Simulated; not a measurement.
## What other settings do to the phonons of (BaO)2(NaCl)1 [001] superlattice, started as rocksalt type

Which inputs matter for the phonons of (BaO)2(NaCl)1 [001] superlattice, started as rocksalt type, and which break the run?

Calculated with an electronic-structure code; DFT PBEsol, scalar-relativistic, plane waves, PAW.

The structure was built from a prototype and need not be the compound's stable phase.

## 1. The structure

The structure is tetragonal, space group I4/mmm (No. 139). The conventional cell has a = 3.831 Å, b = 3.831 Å, c = 18.323 Å, α = 90.00°, β = 90.00°, γ = 90.00°. Nearest to Ba lie 5 O at 2.58 to 2.71 Å and 1 Cl at 3.22 Å. Cl has 4 Na at 2.71 Å and 2 Ba at 3.22 Å nearest. Na has 4 Cl at 2.71 Å nearest. Nearest to O lie 5 Ba at 2.58 to 2.71 Å. Farther neighbours and most contacts between anions are not listed.

## 2. Zone-centre response

The cell comes from relaxations at this level that are not shown. The zone centre is the only wavevector solved here; it holds the modes that light can see, as far as symmetry allows. The response to a homogeneous field gives the Born charges and the dielectric tensor, and its change with displacement the Raman tensors.

input.yaml reads:

```yaml
crystal:
  lattice:
    - [2.7088263131, 2.7088263131, 0.0]
    - [-2.7088263131, 2.7088263131, 0.0]
    - [2.7088263131, 0.0, 9.1614302761]
  atoms:
    - { symbol: Ba, position: [-0.0093181797, 0.0093181797, 0.0186363593] }
    - { symbol: Ba, position: [0.342651513, 0.657348487, 0.314696974] }
    - { symbol: Cl, position: [0.1666666667, 0.8333333333, 0.6666666667] }
    - { symbol: Na, position: [0.6666666667, 0.3333333333, 0.6666666667] }
    - { symbol: O, position: [0.4832420251, 0.5167579749, 0.0335159497] }
    - { symbol: O, position: [0.8500913082, 0.1499086918, 0.2998173836] }
kpoints:
  mp_grid: { grid: [8, 8, 8] }
hamiltonian:
  xc: pbesol
scf:
  occupations: { method: fixed }
output:
  eigenvalues: true
phonons:
  method: dfpt
  dielectric: true
  rigid_motions: translations
  raman: true
```

Run with:

```bash
$ dft run input.yaml --threads 8 --pin off --max-ram 14336MiB --backend cpu --events-out ev --progress --plain --runs-dir out
```

Numbers of over 12 decimals in the logs are rounded to 6 here.

Output:

```text
Warning: crystal.symmetry: narrowed to the stabiliser of the run's FFT grids — unitary ops 16 → 4. A phonons.method: dfpt run fills in the rows of the dynamical matrix that it does not solve by its symmetry operations, which is exact only for operations that map its FFT grids onto themselves: filled in by any other, the frequencies could depend on the order in which like atoms are typed, or, by more than the grids' own error, on where the crystal sits among the grids' points. Excluded: 12 operations. The run can therefore solve more perturbations, solve them on more k-points, or both, and cost more. [rest of the remark cut]
Engine: dft, aarch64-unknown-linux-gnu
Pseudopotentials: kind: paw
Pseudopotential: Ba, paw, valence charge 10, recommended cutoff 420 eV (normal), Ba.paw
Pseudopotential: Cl, paw, valence charge 7, recommended cutoff 420 eV (normal), Cl.paw
Pseudopotential: Na, paw, valence charge 9, recommended cutoff 420 eV (normal), Na.paw
Pseudopotential: O, paw, valence charge 6, recommended cutoff 420 eV (normal), O.paw
Functional definition: PBEsol
  exchange = pbesol_x
  correlation = pbesol_c
Crystal: 6 atoms, lattice volume = 134.448 Å³
Basis set: ecut = 420 eV, 2643 PW (Γ), exchange–correlation on 54×54×144 points (8 copies of the dense FFT grid, shifted against one another)
Bands: 30, of which v1, the nominal top of the filled ones, is band 24 counted from 1 (23 counted from 0)
Symmetry: 16 space group operations
k-points: 260 of 512 (irreducible under 1 space group operation, time reversal used)
Non-local potential: Ba, projectors of the file, l = 0: 3, l = 1: 2, l = 2: 2, l = 3: 2
Non-local potential: Cl, projectors of the file, l = 0: 2, l = 1: 2, l = 2: 2
Non-local potential: Na, projectors of the file, l = 0: 3, l = 1: 2, l = 2: 1
Non-local potential: O, projectors of the file, l = 0: 2, l = 1: 2, l = 2: 1
PAW form: soft (Blöchl's): semilocal exchange-correlation on the pseudo side does not see the compensation charge
PAW frozen core: Ba, regenerated for the run's functional, and the local potential with it (the file was generated under x = pbe(κ = 0.804, μ = 0.219515), c = pbe(β = 0.066725))
PAW frozen core: Cl, regenerated for the run's functional, and the local potential with it (the file was generated under x = pbe(κ = 0.804, μ = 0.219515), c = pbe(β = 0.066725))
PAW frozen core: Na, regenerated for the run's functional, and the local potential with it (the file was generated under x = pbe(κ = 0.804, μ = 0.219515), c = pbe(β = 0.066725))
PAW frozen core: O, regenerated for the run's functional, and the local potential with it (the file was generated under x = pbe(κ = 0.804, μ = 0.219515), c = pbe(β = 0.066725))
PAW one-centre angular grid: Ba, 194 points (default); XC on 64 Gauss nodes
PAW one-centre angular grid: Cl, 110 points (default); XC on 64 Gauss nodes
PAW one-centre angular grid: Na, 110 points (default); XC on 64 Gauss nodes
PAW one-centre angular grid: O, 110 points (default); XC on 64 Gauss nodes
Initial density: superposition of atomic densities (neutral atoms: chi_scale 0, normalization atom), corrected by the library's trained network
Initial wavefunctions: pseudopotential atomic-orbital guess
Functional: x = pbesol(κ = 0.804, μ = 0.123457), c = pbesol(β = 0.046)
SCF iter   1: F=—  HF=-15392.122172 eV  |F-HF|=—  |Δ(HF+E_count)|=         —  Δρ=1.20e-2  dr2=2.02e-1  ethr=1.77e-3  ⟨swp⟩=4.9  Hψ=32975  notcnv=0  defer=939
preconditioner: auto → Resta (q_TF=auto, 2.298 Å⁻¹)  ε∞=3.7  [insulator: Δε(μ)=1.844 eV  Ē_g=11.747 eV  n_scr=22 (ndim 8)  ℏωp=19.2 eV  f_vac=0.045  ε∞_Penn≈3.7]
SCF iter   2: F=—  HF=-15392.091990 eV  |F-HF|=—  |Δ(HF+E_count)|=   3.02e-2  Δρ=7.19e-3  dr2=6.15e-2  ethr=4.21e-4  ⟨swp⟩=2.1  Hψ=14883  notcnv=0  defer=1002
SCF iter   3: F=—  HF=-15392.080270 eV  |F-HF|=—  |Δ(HF+E_count)|=   1.17e-2  Δρ=1.13e-3  dr2=3.48e-3  ethr=1.28e-4  ⟨swp⟩=2.0  Hψ=10692  notcnv=0  defer=1035
SCF iter   4: F=—  HF=-15392.079583 eV  |F-HF|=—  |Δ(HF+E_count)|=   6.87e-4  Δρ=3.02e-4  dr2=2.77e-4  ethr=7.25e-6  ⟨swp⟩=2.9  Hψ=14472  notcnv=0  defer=1040
SCF iter   5: F=—  HF=-15392.079551 eV  |F-HF|=—  |Δ(HF+E_count)|=   3.22e-5  Δρ=6.98e-5  dr2=1.25e-5  ethr=5.77e-7  ⟨swp⟩=2.2  Hψ=12731  notcnv=0  defer=1040
SCF iter   6: F=—  HF=-15392.079553 eV  |F-HF|=—  |Δ(HF+E_count)|=   2.31e-6  Δρ=2.05e-5  dr2=7.35e-7  ethr=2.60e-8  ⟨swp⟩=2.3  Hψ=13596  notcnv=0  defer=899
SCF iter   7: F=—  HF=-15392.079551 eV  |F-HF|=—  |Δ(HF+E_count)|=   2.21e-6  Δρ=4.40e-6  dr2=3.06e-8  ethr=1.53e-9  ⟨swp⟩=2.0  Hψ=12219  notcnv=0  defer=445
SCF iter   8: F=—  HF=-15392.079551 eV  |F-HF|=—  |Δ(HF+E_count)|=   2.97e-8  Δρ=9.44e-7  dr2=1.10e-9  ethr=6.37e-11  ⟨swp⟩=2.0  Hψ=13430  notcnv=0  defer=445
SCF iter   9: F=—  HF=-15392.079551 eV  |F-HF|=—  |Δ(HF+E_count)|=  4.89e-10  Δρ=3.57e-7  dr2=1.79e-10  ethr=1.00e-12  ⟨swp⟩=15.8  Hψ=60901  notcnv=0
SCF iter  10: F=-15392.079551 eV  HF=-15392.079551 eV  |F-HF|=1.82e-12  |Δ(HF+E_count)|=  1.82e-11  Δρ=1.10e-7  dr2=1.60e-11  ethr=1.00e-12  ⟨swp⟩=6.6  Hψ=38415  notcnv=0
SCF 1 converged in 10 iterations: F = -15392.079551 eV  dr2 = 1.60e-11
  greatest PAW one-centre occupation: 0.999 electrons in one spin orbital (limit 2), on the Na atom at site 3 (counted from 0), in its partial waves of l = 0
NSCF: frozen V_eff on 3 k-points
DFPT response loops at Γ: preconditioner auto → Resta (q_TF=auto, 2.298 Å⁻¹)  ε∞=5.6 (no band partly filled); β = 1.00, the filter's whole step (`scf.mixing.beta` (0.50) is not read by the response loops at its default; to damp them type it under 1.00, their step now; it binds the ground state too); Broyden in place of MSR1
── the response to a field inside a basis, on 8×8×8 k-points: an SCF that follows is theirs, and a resumed run solves both again ──
Bands: 25, of which v1, the nominal top of the filled ones, is band 24 counted from 1 (23 counted from 0)
k-points: 144
Initial density: handed on by an earlier stage of this run
Initial wavefunctions: pseudopotential atomic-orbital guess (no wavefunctions were taken with the density)
Eigensolver: Dense (144 Hₖ)
SCF iter   1: F=—  HF=-15392.055312 eV  |F-HF|=—  |Δ(HF+E_count)|=         —  Δρ=2.54e-4  dr2=2.58e-5  ethr=1.00e-1
preconditioner: auto → Resta (q_TF=auto, 2.298 Å⁻¹)  ε∞=4.4  [insulator: Δε(μ)=2.074 eV  Ē_g=10.490 eV  n_scr=22 (ndim 8)  ℏωp=19.2 eV  f_vac=0.036  ε∞_Penn≈4.4]
SCF iter   2: F=—  HF=-15392.055312 eV  |F-HF|=—  |Δ(HF+E_count)|=   4.24e-7  Δρ=1.14e-4  dr2=1.44e-5  ethr=5.38e-8
SCF iter   3: F=—  HF=-15392.055312 eV  |F-HF|=—  |Δ(HF+E_count)|=   5.29e-7  Δρ=7.08e-5  dr2=2.11e-6  ethr=2.99e-8
[...]
DFPT response loops at Γ: mixed as the last ones told, above
SCF converged after 10 iterations
Free energy (F): -15392.079551 eV
Harris-Foulkes:  -15392.079551 eV  (|F-HF|=1.82e-12)
Internal energy: -15392.079551 eV  (E = F + TS)
E sigma→0 (E₀):  -15392.079551 eV
Fermi energy:    6.664690 eV
--- Per-component energies (eV) ---
  E_band       = -287.799804
  E_kinetic    = 971.759104
  E_local      = -2836.167844  (includes V_loc(G=0)·N_el)
  E_nonlocal   = 358.477728
  E_hartree    = 1016.553785
  E_xc         = -627.914868
  E_vxc        = -634.608011  (∫ρ·V_xc dr)
  E_paw        = -11479.981510  (= ΣΔE_a)
  E_vpaw       = -180.373302  (= ΣTr[D̂ρ^β])
  E_aug_tail   = 0.004829  (compensation charges beyond the density's cutoff)
  E_ewald      = -2795.317344
  E_core_change = 0.506568  (= ΣΔE_core)
  E_smearing   = -0.000000  (= −TS)
  E_closure    = 0.000000  (closes the sum)
  Σ components = -15392.079551   (vs F -15392.079551, Δ=0.00e0)
--- Band table (eV; the first three rows and the last of 260) ---
  k-point 0: bands = [... 20 lower, 6.3461, 6.3461, 6.4344, 6.4344, 8.6032, 9.1781, 10.3800, 11.6505, ... 2 higher]
  k-point 1: bands = [... 20 lower, 6.3461, 6.3461, 6.4345, 6.4345, 8.6869, 9.1722, 10.4027, 11.4029, ... 2 higher]
  k-point 2: bands = [... 20 lower, 6.3460, 6.3460, 6.4349, 6.4349, 8.8931, 9.1587, 10.4598, 11.0862, ... 2 higher]
  k-point 259: bands = [... 20 lower, 6.6170, 6.6263, 6.6636, 6.6647, 9.4952, 10.0312, 10.7446, 10.7706, ... 2 higher]
--- Phonons (Γ-DFPT): 12 representative perturbations + reference, on 260 of 512 k-points (Σ response iterations 42) ---
  ASR residual: 2.150e-4 → 0.000e0 eV/Å²; symmetrization residual: 5.508e-6 eV/Å²
  The last average, over the group as it would stand without the narrowing to the FFT grids, took up to 2.187e-6 eV/Å² of the zone centre's force constants
  ASR residual per site (eV/Å²): 8.55e-6 8.55e-6 7.95e-5 2.15e-4 1.38e-5 1.38e-5
  Γ frequencies (cm⁻¹): -94.92 0.00 0.00 0.00 49.53 49.53 75.11 75.11 137.55 144.15 144.15 151.12 151.12 154.32 216.38 216.38 237.50 310.69
  ε∞ (high-frequency dielectric tensor):
        3.606605     0.000000     0.000000
        0.000000     3.606605     0.000000
        0.000000     0.000000     3.608494
  softest optical mode at Γ: -94.92 cm⁻¹; the repairs (sum rule, projections) moved no ω² at Γ by more than (2.22 cm⁻¹)²
  Born effective charges Z* (e; rows j = field, columns β = displacement):
    site 0:
         2.76697   -0.00000    0.00000
         0.00000    2.76697    0.00000
        -0.00000    0.00000    2.00599
    site 1:
         2.76697   -0.00000   -0.00000
         0.00000    2.76697    0.00000
         0.00000    0.00000    2.00599
    site 2:
        -1.05242    0.00000    0.00000
         0.00000   -1.05242    0.00000
         0.00000    0.00000   -1.52701
    site 3:
         1.12857   -0.00000    0.00000
        -0.00000    1.12857    0.00000
         0.00000    0.00000    1.27989
    site 4:
        -2.80504    0.00000   -0.00000
        -0.00000   -2.80504    0.00000
        -0.00000    0.00000   -1.88243
    site 5:
        -2.80504   -0.00000    0.00000
        -0.00000   -2.80504    0.00000
         0.00000    0.00000   -1.88243
  Z* charge neutrality: 6.454e-3 e pre-enforcement
  solved inside a basis spanned on kpoints, on 8×8×8 k-points transformed towards the longest dipole: ε∞ is read to err by 1.2e-2, Z* by 1.2e-2 e (field_mesh: kpoints solves on kpoints); Z* is corrected for what the basis lacks
  Raman tensors (in the event stream and the table raman_tensors.tsv): an entry may err by 1.2e-1 Å², one of the second-order susceptibility by 2.0e-19 pm/V (basis, points and sum rule); their sum over the sites missed zero by 1.776e-15 Å² ahead of its enforcement
  optical modes at Γ without the LO–TO term, one row a degenerate level:
      ω (cm⁻¹)  modes    IR ((D/Å)²/amu)  static Raman (Å⁴/amu)  depolarisation
        -94.92      1             4.5625                 0.0000               —
         49.53      2             0.9114                 0.0000               —
         75.11      2             0.0000                 0.1173           0.750
        137.55      1             0.0000                24.0642           0.009
        144.15      2            49.0055                 0.0000               —
        151.12      2             0.0000                 6.1383           0.750
        154.32      1             2.8908                 0.0000               —
        216.38      2             4.6105                 0.0000               —
        237.50      1             0.0000                65.1803           0.460
        310.69      1             7.2798                 0.0000               —
  optical modes at Γ + LO–TO along q̂ = [1.0000, 0.0000, 0.0000]:
      ω (cm⁻¹)  modes    IR ((D/Å)²/amu)  static Raman (Å⁴/amu)  depolarisation
        -94.92      1             4.5625                 0.0000               —
         49.53      1             0.4557                 0.0000               —
         52.26      1             0.0087                 0.0000               —
         75.11      2             0.0000                 0.1173           0.750
        137.55      1             0.0000                24.0642           0.009
        144.15      1            24.5027                 0.0000               —
        151.12      2             0.0000                 6.1383           0.750
        154.32      1             2.8908                 0.0000               —
        209.91      1             0.1483                 0.0000               —
        216.38      1             2.3052                 0.0000               —
        237.50      1             0.0000                65.1803           0.460
        310.69      1             7.2798                 0.0000               —
        378.39      1            27.1067                 0.0000               —
  optical modes at Γ + LO–TO along q̂ = [0.0000, 1.0000, 0.0000]:
      ω (cm⁻¹)  modes    IR ((D/Å)²/amu)  static Raman (Å⁴/amu)  depolarisation
        -94.92      1             4.5625                 0.0000               —
         49.53      1             0.4557                 0.0000               —
         52.26      1             0.0087                 0.0000               —
         75.11      2             0.0000                 0.1173           0.750
        137.55      1             0.0000                24.0642           0.009
        144.15      1            24.5027                 0.0000               —
        151.12      2             0.0000                 6.1383           0.750
        154.32      1             2.8908                 0.0000               —
        209.91      1             0.1483                 0.0000               —
        216.38      1             2.3052                 0.0000               —
        237.50      1             0.0000                65.1803           0.460
        310.69      1             7.2798                 0.0000               —
        378.39      1            27.1067                 0.0000               —
  optical modes at Γ + LO–TO along q̂ = [0.0000, 0.0000, 1.0000]:
      ω (cm⁻¹)  modes    IR ((D/Å)²/amu)  static Raman (Å⁴/amu)  depolarisation
         38.87      1             1.0815                 0.0000               —
         49.53      2             0.9114                 0.0000               —
         75.11      2             0.0000                 0.1173           0.750
        137.55      1             0.0000                24.0642           0.009
        144.15      2            49.0055                 0.0000               —
        151.12      2             0.0000                 6.1383           0.750
        188.75      1             2.0714                 0.0000               —
        216.38      2             4.6105                 0.0000               —
        237.50      1             0.0000                65.1803           0.460
        372.78      1            11.5802                 0.0000               —
```

It took 9.3 min on 8 threads of Arm Neoverse V2, shared host; peak memory 5 GiB.

The column dr2 measures how far the density is from self-consistency, as an energy; F and HF (Harris–Foulkes) agree once it is small.

Numbers from this step:

```yaml
gap_on_the_k_mesh: 1.939 eV
volume_per_atom: 22.41 Å³
sum_rule_residual_before_enforcement: 2.15e-4 eV/Å²
miss_of_the_charge_sum_rule: 0.006454 e
estimated_error_of_the_dielectric_tensor: 0.01219
estimated_error_of_the_born_charges: 0.01206 e
point_group: 4/mmm
highest_optical_mode_at_the_zone_centre_no_lo_to_term: 310.7 cm⁻¹
lowest_optical_zone_centre_mode: -94.92 cm⁻¹
mean_high_frequency_dielectric_constant: 3.607
largest_born_charge_third_of_the_trace: 2.513 e
top_of_the_zone_centre_spectrum_with_the_field: 378.4 cm⁻¹
```

Without the LO-TO term. Patterns of degenerate modes are one choice out of their space. The modes at Γ (shares of kinetic energy by element, %) (negative means imaginary):

```csv
mode,frequency (cm⁻¹),symmetry,Ba %,Cl %,Na %,O %
1,-94.9,A2u,2,1,88,9
2,0.0,acoustic,75,10,6,9
3,0.0,acoustic,75,10,6,9
4,0.0,acoustic,75,10,6,9
5,49.5,Eu,17,54,28,0
6,49.5,Eu,17,54,28,0
7,75.1,Eg,99,0,0,1
8,75.1,Eg,99,0,0,1
9,137.6,A1g,96,0,0,4
10,144.2,Eu,7,1,0,91
11,144.2,Eu,7,1,0,91
12,151.1,Eg,1,0,0,99
13,151.1,Eg,1,0,0,99
14,154.3,A2u,14,86,0,0
15,216.4,Eu,0,35,65,0
16,216.4,Eu,0,35,65,0
17,237.5,A1g,4,0,0,96
18,310.7,A2u,9,4,5,81
```

Displacements in mode 1 (-94.9 cm⁻¹), the largest set to 1:
```
Ba1  0.00  0.00 -0.04
Ba2  0.00  0.00 -0.04
Cl3  0.00  0.00 -0.08
Na4  0.00  0.00  1.00
O5   0.00  0.00 -0.28
O6   0.00  0.00 -0.28
```

Displacements in mode 11 (144.2 cm⁻¹), the largest set to 1:
```
Ba1 -0.10  0.00  0.00
Ba2 -0.10  0.00  0.00
Cl3 -0.11  0.00  0.00
Na4 -0.07  0.00  0.00
O5   1.00 -0.02  0.00
O6   1.00 -0.02  0.00
```

Before it was imposed, the acoustic sum rule was missed by 2.1e-4 eV/Å² and the charge sum rule by 0.0065 e. Small misses are needed for a sound result but don't prove that mesh and cutoff are converged. The lowest optical mode is imaginary, 94.9i cm⁻¹, so the energy falls along it.

## 3. Test: a key typed from memory

The change under test: a key typed from memory. Against the base run the input also has no field response, no Raman tensors and a cap on SCF iterations.

Edit input.yaml of step 2 so:

```diff
@@ -18,2 +18,3 @@
   occupations: { method: fixed }
+  max_iter: 80
 output:
@@ -22,4 +23,2 @@
   method: dfpt
-  dielectric: true
-  rigid_motions: translations
-  raman: true
+  eigenvector: [2, 2, 2]
```

Output:

```text
Error: YAML parse error: error: line 24 column 3: unknown field `eigenvector`, expected one of method, supercell, amplitude, qpath, qmesh, interpolated_qmesh, qpoints, eigenvectors, temperatures, dr2_threshold, exx_dynamical_matrix_threshold, symmetry_images, mixed_precision, dielectric, raman, dynamical_quadrupoles, non_analytic_term, field_mesh, carrier_screening, isolated, response_accuracy, lo_to_directions, rigi [...]
  --> <input>:24:3
   |
22 | phonons:
23 |   method: dfpt
24 |   eigenvector: [2, 2, 2]
   |   ^ unknown field `eigenvector`, expected one of method, supercell, amplitude, qpath, qmesh, interpolated_qmesh, qpoints, eigenvectors, temperatures, dr2_threshold, exx_dynamical_matrix_threshold, symmetry_images, mixed_precision, dielectric, raman, dynamical_quadrupoles, non_analytic_term, field_mesh, carrier_screening, isolated, response_accuracy, lo_to_directions, rigid_motions, displaced_sites, displacement_patterns, masses, electron_phonon_deformation_potentials, third_order, lattice_thermal_conductivity, electrical_resistivity, superconductivity, electron_phonon_force_constants, electron_occupations, carrier_mobility, self_consistent, thermal_expansion, commensurate_couplings
```

It took 0.02 s on 8 threads; peak memory 0.022 GiB.

The input was rejected at the start.

The program's message: “Error: YAML parse error: error: line 24 column 3: unknown field `eigenvector`, expected one of method, supercell, amplitude, qpath, qmesh, interpolated_qmesh, qpoints, eigenvectors, temperatures, dr2_ …”

A key was misspelt on purpose.

(Continued in part 2 of 2.)

[Logs are printed without paths, hosts, clocks, repeated set-up lines and the standing remarks that a program may print on its own settings, such as how far it seeks lower states.]

[Hosts, paths, dates, database ids (printed as entryN), source tags and the programs' standing remarks are cut or masked in the printed files.]
